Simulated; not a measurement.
## Quasiparticle gap of MgI2/MgI2 (1T bilayer)

How far does one-shot GW move the PBE gap of MgI2/MgI2 (1T bilayer)?

Main program and level: unnamed code; PBE, then G0W0 on it, plane waves, PAW.

### 1. Starting point

The cell holds 6 atoms: 2 Mg and 4 I. Its edges and angles: a = 4.210 Å, b = 4.210 Å, c = 47.000 Å, α = 90.0°, β = 90.0°, γ = 120.0°. It derives from I2Mg1. Regions: layer 1 (MgI2), 3 atoms (1 Mg and 2 I); layer 2 (MgI2), 3 atoms (1 Mg and 2 I). Vacuum lies along c.

The start is a generated structure, not a measured one. At the settings of the band run the largest force is still 0.10 eV/Å. Spin-orbit coupling is left out unless a step names it. The default PAW set here is soft_2. Its files were made with PBE. The Coulomb interaction is cut off across the vacuum.

### 2. Relaxation

The structure is relaxed first.

This step: DFT, PBE-D3(BJ), plane waves, PAW.

The input, input.yaml:

```yaml
crystal:
  lattice:
    - [4.21, 0.0, 0.0]
    - [-2.105, 3.6459669499, 0.0]
    - [0.0, 0.0, 47.0]
  atoms:
    - { symbol: Mg, position: [0.0, 0.0, 0.4304255319] }
    - { symbol: I, position: [0.3333333333, 0.6666666667, 0.4659574468] }
    - { symbol: I, position: [0.6666666667, 0.3333333333, 0.3948936171] }
    - { symbol: Mg, position: [0.6666666667, 0.3333333333, 0.5695744681] }
    - { symbol: I, position: [0.3333333333, 0.6666666667, 0.6051063829] }
    - { symbol: I, position: [0.0, 0.0, 0.5340425532] }
  periodic: [true, true, false]
kpoints:
  mp_grid: { grid: [6, 6, 1] }
hamiltonian:
  xc: pbe
  dispersion: d3bj
scf:
  occupations: { method: fermi_dirac, width: 0.02 }
relax:
  f_tol: 0.01
  max_steps: 100
  cell: {}
output:
  write_density: true
  write_potential: true
  elf: true
  volumetric_format: npy
```

Launch:

```sh
dft run input.yaml --threads 4 --pin off --max-ram 17510MiB --backend cpu --events-out ev --progress --plain --runs-dir out
```

Numbers of over 12 decimals in the logs are rounded to 6 here.

What it wrote:

```text
Engine: dft, aarch64-unknown-linux-gnu
Pseudopotentials: kind: paw
Pseudopotential: Mg, paw, valence charge 10, recommended cutoff 420 eV (normal), Mg.paw
Pseudopotential: I, paw, valence charge 17, recommended cutoff 420 eV (normal), I.paw
Functional definition: PBE
  parameter kappa = 0.804
  parameter beta = 0.066725
  exchange = pbe_x(kappa = kappa, mu = beta*pi^2/3)
  correlation = pbe_c(beta = beta)
Crystal: 6 atoms, lattice volume = 721.427 Å³
Basis set: ecut = 420 eV, 13939 PW (Γ), exchange–correlation on 60×60×640 points (8 copies of the dense FFT grid, shifted against one another)
Bands: 53, of which v1, the nominal top of the filled ones, is band 44 counted from 1 (43 counted from 0)
Symmetry: 6 space group operations
Space group: P3m1 (ITA 156), of the structure as read, at distance tolerance 9.0e-5 Å
k-points: 7 of 36 (time reversal used)
Non-local potential: Mg, projectors of the file, l = 0: 3, l = 1: 2, l = 2: 1
Non-local potential: I, projectors of the file, l = 0: 2, l = 1: 2, l = 2: 2, l = 3: 2
PAW form: soft (Blöchl's): semilocal exchange-correlation on the pseudo side does not see the compensation charge
PAW one-centre angular grid: Mg, 110 points (default); XC on 64 Gauss nodes
PAW one-centre angular grid: I, 590 points (default); XC on 64 Gauss nodes
Initial density: superposition of atomic densities (neutral atoms: chi_scale 0, normalization atom), corrected by the library's trained network
Initial wavefunctions: pseudopotential atomic-orbital guess
Functional: x = pbe(κ = 0.804, μ = 0.219515), c = pbe(β = 0.066725)
SCF iter   1: F=—  HF=-33907.162812 eV  |F-HF|=—  |Δ(HF+E_count)|=         —  Δρ=4.82e-4  dr2=7.00e-3  ethr=1.77e-3  ⟨swp⟩=23.6  Hψ=2577  notcnv=0
preconditioner: auto → Resta (q_TF=auto, 1.921 Å⁻¹)  ε∞=1.6  [insulator: Δε(μ)=3.533 eV  Ē_g=9.864 eV  σ=0.020 eV  W_gap=1.00  n_scr=106 (ndim 8)  ℏωp=7.8 eV  f_vac=0.710  D(μ)=0.00/eV (n_scr^D=0)  ε∞_Penn≈1.6  vacuum switching on, ρ_ref=7.1e-3 e/Å³]
SCF iter   2: F=—  HF=-33907.159196 eV  |F-HF|=—  |Δ(HF+E_count)|=   3.62e-3  Δρ=3.06e-4  dr2=2.04e-3  ethr=7.95e-6  ⟨swp⟩=4.7  Hψ=951  notcnv=0  defer=25
SCF iter   3: F=—  HF=-33907.159108 eV  |F-HF|=—  |Δ(HF+E_count)|=   8.86e-5  Δρ=1.52e-4  dr2=2.73e-4  ethr=2.32e-6  ⟨swp⟩=3.0  Hψ=516  notcnv=0  defer=25
SCF iter   4: F=—  HF=-33907.159323 eV  |F-HF|=—  |Δ(HF+E_count)|=   2.15e-4  Δρ=5.59e-5  dr2=3.64e-5  ethr=3.10e-7  ⟨swp⟩=3.0  Hψ=551  notcnv=0  defer=25
SCF iter   5: F=—  HF=-33907.159177 eV  |F-HF|=—  |Δ(HF+E_count)|=   1.45e-4  Δρ=1.68e-5  dr2=2.18e-6  ethr=4.13e-8  ⟨swp⟩=2.9  Hψ=509  notcnv=0  defer=25
SCF iter   6: F=—  HF=-33907.159181 eV  |F-HF|=—  |Δ(HF+E_count)|=   3.88e-6  Δρ=5.11e-6  dr2=6.25e-7  ethr=2.48e-9  ⟨swp⟩=3.0  Hψ=651  notcnv=0  defer=25
SCF iter   7: F=-33907.159182 eV  HF=-33907.159182 eV  |F-HF|=1.85e-7  |Δ(HF+E_count)|=   2.07e-7  Δρ=2.41e-6  dr2=9.47e-8  ethr=1.14e-10  ⟨swp⟩=12.0  Hψ=3020  notcnv=0
SCF 1 converged in 7 iterations: F = -33907.159182 eV  dr2 = 9.47e-8
  greatest PAW one-centre occupation: 1.000 electrons in one spin orbital (limit 2), on the Mg atom at site 0 (counted from 0), in its partial waves of l = 0
relax step   1: F+E_penalty+E_count = -33907.15918176 eV  Δ(F+E_penalty+E_count) = +0.000e0 eV  max|allowed force component| = 2.252e-1 eV/Å  Δτ_max = 0.0000 Å  P = -1.632 N/m  Ω = 721.427 Å³  fix = [c, alpha, beta]  reactions: c -0.000 N/m  (7 SCF iters, dr2 threshold 1.00e-7 eV, accepted)
[...]
relax step   2: F+E_penalty+E_count = -33907.18720543 eV  Δ(F+E_penalty+E_count) = -2.802e-2 eV  max|allowed force component| = 1.763e-1 eV/Å  Δτ_max = 0.1927 Å  P = -0.591 N/m  Ω = 711.602 Å³  energy of the carried Pulay correction = +2.362e-4 eV  fix = [c, alpha, beta]  reactions: c -0.000 N/m  (7 SCF iters, dr2 threshold 6.00e-7 eV, accepted)
[...]
relax step   3: F+E_penalty+E_count = -33907.19915951 eV  Δ(F+E_penalty+E_count) = -1.195e-2 eV  max|allowed force component| = 7.466e-2 eV/Å  Δτ_max = 0.0304 Å  P = -0.582 N/m  Ω = 706.940 Å³  energy of the carried Pulay correction = +3.494e-4 eV  fix = [c, alpha, beta]  reactions: c -0.000 N/m  (5 SCF iters, dr2 threshold 6.00e-7 eV, accepted)
[...]
relax step   4: F+E_penalty+E_count = -33907.20681008 eV  Δ(F+E_penalty+E_count) = -7.651e-3 eV  max|allowed force component| = 1.665e-2 eV/Å  Δτ_max = 0.0259 Å  P = -0.121 N/m  Ω = 695.589 Å³  energy of the carried Pulay correction = +6.282e-4 eV  fix = [c, alpha, beta]  reactions: c -0.000 N/m  (6 SCF iters, dr2 threshold 3.48e-7 eV, accepted)
[...]
relax step   5: F+E_penalty+E_count = -33907.20711948 eV  Δ(F+E_penalty+E_count) = -3.094e-4 eV  max|allowed force component| = 6.398e-3 eV/Å  Δτ_max = 0.0107 Å  P = +0.023 N/m  Ω = 693.854 Å³  energy of the carried Pulay correction = +6.712e-4 eV  fix = [c, alpha, beta]  reactions: c +0.000 N/m  (6 SCF iters, dr2 threshold 1.73e-8 eV, accepted)
[...]
relax step   6: F+E_penalty+E_count = -33907.20642182 eV  Δ(F+E_penalty+E_count) = +6.977e-4 eV  max|allowed force component| = 6.392e-3 eV/Å  Δτ_max = 0.0000 Å  P = +0.024 N/m  Ω = 693.854 Å³  fix = [c, alpha, beta]  reactions: c +0.000 N/m  stress off target by 2.43e-2 N/m on what of the cell is left free  SCF on the basis re-selected at this cell (its energy is not comparable with the rows above)  (6 SCF iters)
basis re-selected at this cell: Δ(F+E_penalty+E_count) = +6.977e-4 eV, ΔP = +0.001 N/m vs the last step (what re-selecting the basis moved, of the pressure what is left beyond the Pulay correction that the steps carried, after the strain that the cell walked since its last selection, with what the two solves' SCF thresholds leave and, on support functions, any second-order correction that the steps lacked; it is no m [...]
SCF converged after 6 iterations
Free energy (F): -33907.206422 eV
Harris-Foulkes:  -33907.206422 eV  (|F-HF|=4.37e-10)
Internal energy: -33907.206422 eV  (E = F + TS)
E sigma→0 (E₀):  -33907.206422 eV
Fermi energy:    -4.557179 eV
--- Per-component energies (eV) ---
  E_band       = -3232.826623
  E_kinetic    = 908.168513
  E_local      = -363535.827413  (includes V_loc(G=0)·N_el)
  E_nonlocal   = -171.205538
  E_hartree    = 180941.628903
  E_xc         = -570.587611
  E_vxc        = -589.711928  (∫ρ·V_xc dr)
  E_paw        = -19852.594348  (= ΣΔE_a)
  E_vpaw       = -1727.507869  (= ΣTr[D̂ρ^β])
  E_aug_tail   = -0.000062  (compensation charges beyond the density's cutoff)
  E_ewald      = 168374.851925
  E_disp       = -1.640791  (pairwise vdW)
  E_smearing   = -0.000000  (= −TS)
  E_closure    = -0.000000  (closes the sum)
  Σ components = -33907.206422   (vs F -33907.206422, Δ=0.00e0)
--- Forces (eV/Å), atoms counted from 1 ---
  atom   1  Mg    -0.00000000    -0.00000000     0.00008645
  atom   2  I      0.00000000     0.00000000     0.00333489
  atom   3  I      0.00000000    -0.00000000    -0.00630814
  atom   4  Mg    -0.00000000     0.00000000    -0.00034757
  atom   5  I     -0.00000000    -0.00000000     0.00639220
  atom   6  I      0.00000000     0.00000000    -0.00315810
  max |Σ_I F_I| component: 2.66e-7 eV/Å
--- 2D stress c σ (N/m, compression-positive) ---
        0.024344      -0.000000       0.000000
        0.000000       0.024344       0.000000
        0.000000       0.000000       0.000000
  P = ½ c Tr σ = 0.0243 N/m
--- Band table (eV; the first three rows and the last of 7) ---
  k-point 0: bands = [... 40 lower, -6.3807, -6.3807, -6.3267, -6.3267, -2.3711, -1.8831 (-1.8831°), -1.4305 (-1.4305°), -1.3670 (-1.3670°), ... 5 higher]
  k-point 1: bands = [... 40 lower, -6.8931, -6.6037, -6.4894, -6.4055, -1.6281 (-1.6281°), -1.5067 (-1.5067°), -0.8410 (-0.8410°), -0.7258 (-0.7258°), ... 5 higher]
  k-point 2: bands = [... 40 lower, -7.0812, -6.8007, -6.7604, -6.6450, -2.3236, -2.2040, -0.9828, -0.7622, ... 5 higher]
  k-point 6: bands = [... 40 lower, -7.3518, -7.1724, -7.1647, -6.9948, -1.9717, -1.9148, -0.2633, 0.0119, ... 5 higher]
  ° read free of the cell's end (the report's vacuum.weakly_bound_levels)
--- Relaxed structure (5 steps of the walk, 5 accepted, 1 SCFs on fresh bases) ---
  F+E_penalty+E_count = -33907.20642182 eV   max|allowed force component| = 6.392e-3 eV/Å   (the final SCF, on the basis selected at the relaxed cell)
  cell:  # Å, volume = 693.8539 Å³
    - [4.128761, 0.0, 0]
    - [-2.064381, 3.575612, 0]
    - [0, 0, 47.0]
  atoms:
    - { symbol: Mg, position: [-4.648018537903446e-18, 0, 0.427178] }
    - { symbol: I, position: [0.333333, 0.666667, 0.462856] }
    - { symbol: I, position: [0.666667, 0.333333, 0.391435] }
    - { symbol: Mg, position: [0.666667, 0.333333, 0.572818] }
    - { symbol: I, position: [0.333333, 0.666667, 0.608565] }
    - { symbol: I, position: [4.443557992132829e-18, 0, 0.537147] }
```

The job ended after 42 s (4 threads of Arm Neoverse V1, shared host; peak memory 1.2 GiB).

The steps of the relaxation:

```
step  energy less that of the first step (eV)  largest force component (eV/Å)  volume (Å³)
   1                                   0.0000                          0.2252       721.43
   2                                  -0.0280                          0.1763       711.60
   3                                  -0.0400                          0.0747       706.94
   4                                  -0.0476                          0.0166       695.59
   5                                  -0.0479                          0.0064       693.85
  6*                                  -0.0472                          0.0064       693.85
```

Relaxation steps marked * repeat the geometry before them on a plane-wave basis chosen anew for their cell, so energy and pressure can jump there.

The run keeps the 6 symmetry operations that it works with, so distortions that break them were not tested.

```
cell as run  before  after  change
      a (Å)   4.210  4.129  -1.9 %
      b (Å)   4.210  4.129  -1.9 %
```

The atoms that moved most (Å, along periodic axes as changes of fractional coordinates times the final cell, across vacuum about the mean position):

```
atom     dx     dy      dz  length
  I5  0.000  0.000   0.163   0.163
  I3  0.000  0.000  -0.163   0.163
 Mg1  0.000  0.000  -0.153   0.153
 Mg4  0.000  0.000   0.152   0.152
  I6  0.000  0.000   0.146   0.146
  I2  0.000  0.000  -0.146   0.146
```

Final coordinates:

```xyz
6
Lattice="4.1288 0.0000 0.0000 -2.0644 3.5756 0.0000 0.0000 0.0000 47.0000" Properties=species:S:1:pos:R:3
Mg    0.0000    0.0000   20.0774
I     0.0000    2.3837   21.7542
I     2.0644    1.1919   18.3975
Mg    2.0644    1.1919   26.9225
I     0.0000    2.3837   28.6026
I     0.0000    0.0000   25.2459
```

### 3. Bands along the symmetry lines

Levels along a band path and on the mesh show where this functional puts the band edges.

This step: DFT, PBE, plane waves, PAW.

The cell differs from the one that the last finished run ended in (c 47.000 → 43.600 Å).

The input, input.yaml:

```yaml
crystal:
  lattice:
    - [4.1287612914, 0.0, 0.0]
    - [-2.0643806457, 3.5756121646, 0.0]
    - [0.0, 0.0, 43.6]
  atoms:
    - { symbol: Mg, position: [0.0, 0.0, 0.4214988166] }
    - { symbol: I, position: [0.3333333333, 0.6666666667, 0.4599594424] }
    - { symbol: I, position: [0.6666666667, 0.3333333333, 0.382969113] }
    - { symbol: Mg, position: [0.6666666667, 0.3333333333, 0.5784963122] }
    - { symbol: I, position: [0.3333333333, 0.6666666667, 0.617030887] }
    - { symbol: I, position: [0.0, 0.0, 0.5400439297] }
  periodic: [true, true, false]
kpoints:
  mp_grid: { grid: [6, 6, 1] }
  band_path:
    path:
      - [0, 0, 0]
      - [0.5, 0, 0]
      - [0.3333333333333, 0.3333333333333, 0]
      - [0, 0, 0]
    npoints: 10
hamiltonian:
  xc: pbe
scf:
  occupations: { method: fermi_dirac, width: 0.02 }
  n_extra_bands: 6
output:
  eigenvalues: true
  forces: true
  stress: true
  write_density: true
  write_potential: true
  elf: true
  volumetric_format: npy
```

What it wrote:

```text
[...]
Crystal: 6 atoms, lattice volume = 643.660 Å³
Basis set: ecut = 420 eV, 12409 PW (Γ), exchange–correlation on 60×60×600 points (8 copies of the dense FFT grid, shifted against one another)
Bands: 50, of which v1, the nominal top of the filled ones, is band 44 counted from 1 (43 counted from 0)
Symmetry: 6 space group operations
[...]
k-points: 7 of 36 (time reversal used)
[...]
SCF iter   1: F=—  HF=-33905.568714 eV  |F-HF|=—  |Δ(HF+E_count)|=         —  Δρ=5.10e-4  dr2=5.07e-3  ethr=1.77e-3  ⟨swp⟩=23.7  Hψ=2429  notcnv=0
[...]
SCF iter   7: F=-33905.565626 eV  HF=-33905.565626 eV  |F-HF|=1.52e-7  |Δ(HF+E_count)|=   1.92e-7  Δρ=1.85e-6  dr2=6.15e-8  ethr=1.14e-10  ⟨swp⟩=27.0  Hψ=3378  notcnv=0
SCF 1 converged in 7 iterations: F = -33905.565626 eV  dr2 = 6.15e-8
[...]
NSCF: frozen V_eff on 31 k-points
WARN: The input density's exchange-correlation potential varies sharply where the density is thin. Do not read a vacuum level from v_tot or v_xc, or from such a field of the output density. On a cell that repeats whose density bears no net charge and no dipole along the vacuum's axis use v_es (v_loc + v_h of the components); under efield.dipole_correction with no amplitude use v_es + v_field, which holds any external [...]
SCF converged after 7 iterations
Free energy (F): -33905.565626 eV
[...]
Internal energy: -33905.565626 eV  (E = F + TS)
E sigma→0 (E₀):  -33905.565626 eV
Fermi energy:    -4.556999 eV
[...]
--- Forces (eV/Å), atoms counted from 1 ---
  atom   1  Mg     0.00000000     0.00000000    -0.02658483
  atom   2  I      0.00000000     0.00000000    -0.00648231
  atom   3  I      0.00000000     0.00000000    -0.10239486
  atom   4  Mg    -0.00000000     0.00000000     0.02614076
  atom   5  I      0.00000000     0.00000000     0.10266124
  atom   6  I      0.00000000     0.00000000     0.00669009
  max |Σ_I F_I| component: 3.01e-5 eV/Å
--- 2D stress c σ (N/m, compression-positive) ---
        1.945638       0.000000       0.000000
        0.000000       1.945638       0.000000
        0.000000       0.000000       0.000000
  P = ½ c Tr σ = 1.9456 N/m
--- Band table (eV; the first three rows and the last of 7) ---
  k-point 0: bands = [... 40 lower, -6.3805, -6.3805, -6.3266, -6.3266, -2.3709, -1.8828 (-1.8828°), -1.4303 (-1.4303°), -1.3668 (-1.3668°), ... 2 higher]
  k-point 1: bands = [... 40 lower, -6.8930, -6.6036, -6.4892, -6.4054, -1.6279 (-1.6279°), -1.5064 (-1.5064°), -0.8404 (-0.8405°), -0.7249 (-0.7250°), ... 2 higher]
  k-point 2: bands = [... 40 lower, -7.0811, -6.8005, -6.7602, -6.6448, -2.3234, -2.2038, -0.9826, -0.7620, ... 2 higher]
  k-point 6: bands = [... 40 lower, -7.3516, -7.1721, -7.1646, -6.9946, -1.9716, -1.9145, -0.2631, 0.0122, ... 2 higher]
  ° read free of the cell's end (the report's vacuum.weakly_bound_levels)
```

Elapsed: 22 s, on 4 threads; peak memory 1.4 GiB.

Numbers from this step:

```yaml
filled_bands: 44
gap: 3.545 eV
valence_top_at: Γ
conduction_bottom_at: M
least_direct_gap: 3.956 eV
cell_height: 43.6 Å
thickness_between_outer_atoms: 10.21 Å
ionisation_potential_top_face: 6.329 eV
electron_affinity_top_face: 2.784 eV
```

Over mesh and path the gap is 3.545 eV, from k = Γ to k = (0.500, 0.000, 0.000). The least direct gap found is 3.956 eV, at k = Γ. The program's warnings for this run: xc potential rough in thin density.

The electronic bands at the labelled points (eV, zero at the top of the highest nominally filled band):

```
  point  band 41  band 42  band 43  band 44  band 45  band 46  band 47  band 48
      Γ    -0.05    -0.05     0.00     0.00     3.96     4.44     4.90     4.96
halfway    -0.75    -0.35    -0.30    -0.19     4.46     4.57     5.45     5.66
      M    -0.87    -0.66    -0.57    -0.44     3.54     3.69     5.27     5.36
halfway    -1.00    -0.87    -0.72    -0.60     4.10     4.24     5.96     6.05
      K    -1.03    -0.85    -0.84    -0.67     4.35     4.41     6.06     6.34
halfway    -0.81    -0.74    -0.52    -0.29     4.74     4.87     5.95     5.96
      Γ    -0.05    -0.05     0.00     0.00     3.96     4.44     4.90     4.96
```

Electrostatic potential energy in the ca plane at fractional y = 0.000, with atoms of Mg and I within 0.2 Å of it. With pseudopotentials it is smooth inside the atoms' cores, unlike the true potential.

Values in eV, 6 rows by 16 columns, each cell a mean:
```
  0   0   0   0   0   0  -1  -3 -19 -21  -4  -1  -2 -16 -14  -9
  0   0   0   0   0   0  -1  -4  -7  -8  -4  -2  -1  -7 -12  -5
  0   0   0   0   0   0  -3  -7  -3  -3  -7  -4  -1  -1  -2  -6
  0   0   0   0   0   0  -3  -6  -4  -3  -6  -3  -1  -2  -3  -5
  0   0   0   0   0   0  -1  -3 -10 -11  -4  -1  -1 -11 -17  -5
  0   0   0   0   0   0  -1  -4 -21 -23  -5  -1  -2 -16  -9 -10
```
Columns run along c (16.0 Å, from fractional 0.22 to 0.59 of the cell; values clipped at the 3rd and 97th percentile), rows up along a (4.1 Å). Atoms in or near the plane, at fractional coordinates: Mg at (0.42, 0.00), I at (0.54, 0.00).

Valence density in the ca plane at fractional y = 0.000, with atoms of Mg and I within 0.2 Å of it. It is the smooth field of the valence electrons, not physical close to the nuclei.

Values in units of 1e0 e/Å³, 6 rows by 16 columns, each cell a mean:
```
0.0 0.0 0.0 0.0 0.0 0.0 0.0 0.1 2.4 4.0 0.1 0.0 0.1 2.0 6.0 0.3
0.0 0.0 0.0 0.0 0.0 0.0 0.1 0.2 0.1 0.1 0.2 0.1 0.0 0.3 0.5 0.2
0.0 0.0 0.0 0.0 0.0 0.0 0.1 0.3 0.1 0.1 0.3 0.2 0.0 0.0 0.1 0.1
0.0 0.0 0.0 0.0 0.0 0.0 0.1 0.3 0.1 0.1 0.3 0.2 0.0 0.1 0.1 0.1
0.0 0.0 0.0 0.0 0.0 0.0 0.0 0.1 0.2 0.2 0.1 0.1 0.0 0.5 0.9 0.2
0.0 0.0 0.0 0.0 0.0 0.0 0.0 0.1 4.5 7.5 0.1 0.0 0.1 2.9 9.1 0.4
```
Columns run along c (16.0 Å, from fractional 0.22 to 0.59 of the cell), rows up along a (4.1 Å). Atoms in or near the plane, at fractional coordinates: Mg at (0.42, 0.00), I at (0.54, 0.00).

(Continued in part 2 of 2.)

[Paths, hosts, dates, memory and timing lines, banners, echoed tables and standing remarks are left out of the program output.]

[Logs are printed without paths, hosts, clocks, repeated set-up lines and the standing remarks that a program may print on its own settings, such as how far it seeks lower states.]

[Runs of the session that timed out or met a known fault of the program may be left out.]

[Cells called generated may have been cut or substituted from an entry of the Crystallography Open Database or the Materials Project.]

[Hosts, paths, dates, database ids (printed as entryN), source tags and the programs' standing remarks are cut or masked in the printed files.]
